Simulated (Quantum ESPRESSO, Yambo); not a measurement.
An input for Yambo 5.3.0 (BiTeBr (1T monolayer (Janus))):

```
optics
bss
bse
em1s
dipoles
rim_cut
rim_w
RandQpts= 3000000
RandGvec= 100 RL
CUTGeo= "slab z"
RandGvecW= 9 RL
Chimod= "HARTREE"
BSKmod= "SEX"
BSEmod= "resonant"
BSSmod= "d"
BSENGexx= 30 Ry
BSENGBlk= 5.5 Ry
% BSEQptR
 2 | 2 |
%
% BSEBands
 55 | 68 |
%
% BEnRange
 0 | 5 | eV
%
% BDmRange
 0.1 | 0.1 | eV
%
BEnSteps= 101
% BLongDir
 1 | 0 | 0 |
%
% BndsRnXs
 1 | 132 |
%
NGsBlkXs= 5.5 Ry
% LongDrXs
 1 | 1 | 0 |
%
% KfnQP_E
 0.802 | 1.0 | 1.0 |
%
WRbsWF
```

```sh
OMP_NUM_THREADS=4 mpirun -n 4 yambo -F bse4.in -J bse4,bse2_W -C bse4 > bse4.log
```

The stored states that it reads are on a 6×6×1 mesh. The cell holds 3 atoms: 1 Bi, 1 Te and 1 Br. Cell: a = 4.349 Å, b = 4.349 Å, c = 16.000 Å, α = 90.0°, β = 90.0°, γ = 120.0°. Vacuum lies along c.

Q: How long will it take on 4 MPI ranks of Arm Neoverse V1, shared host, and how much memory?

It took 48 s; on shared hardware allow 24 s to 96 s. Peak host memory was 2.5 GiB.

The kernel grows as the square of the matrix size, and full diagonalisation as its cube.

[Paths, hosts, dates, memory and timing lines, banners, echoed tables and standing remarks are left out of the program output.]

[Logs are printed without paths, hosts, clocks, repeated set-up lines and the standing remarks that a program may print on its own settings, such as how far it seeks lower states.]

[Runs of the session that timed out or met a known fault of the program may be left out.]

[Hosts, paths, dates, database ids (printed as entryN), source tags and the programs' standing remarks are cut or masked in the printed files.]

[This study's Quantum ESPRESSO runs used version 7.5.]
